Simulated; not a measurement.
Computed results, one entry a study.

```
Work function of Ca(100): what the settings cost and change
1.0
     3.94566    0.00000    0.00000
     0.00000    3.94566    0.00000
     0.00000    0.00000   34.74000
Ca
7
Direct
  0.00000 0.00000 0.25907
  0.50000 0.50000 0.33938
  0.00000 0.00000 0.41969
  0.50000 0.50000 0.50000
  0.00000 0.00000 0.58031
  0.50000 0.50000 0.66062
  0.00000 0.00000 0.74093
# method: plane-wave DFT, PBE, built-in PAW (and 7 further levels or steps)
# program: unnamed code
# settings of one run: metal Ca, face 100, setting PBE, built-in PAW (420 eV)
# cost: 10 runs, 31 min in all on 2 threads of Arm Neoverse N1, shared host (the runs of this entry)
# notes: The program’s warnings: xc potential rough in thin density. The ladder’s slabs use the tabulated experimental lattice constant (two decimals; a low-temperature value for the alkali metals).
# work function, PBE, built-in PAW (420 eV): 2.779 eV
# work function, LDA, built-in PAW (420 eV): 2.900 eV
# work function, RPBE, built-in PAW (420 eV): 2.704 eV
# work function, r2SCAN, built-in PAW (500 eV): 2.797 eV
# work function, PBE, all layers relaxed: 2.761 eV
```

[Logs are printed without paths, hosts, clocks, repeated set-up lines and the standing remarks that a program may print on its own settings, such as how far it seeks lower states.]

[Hosts, paths, dates, database ids (printed as entryN), source tags and the programs' standing remarks are cut or masked in the printed files.]

[Maps of the electrostatic potential energy from the program leave out the sawtooth potential of an applied field or a dipole correction, so their vacuum need not be flat; planar profiles and work functions include it.]
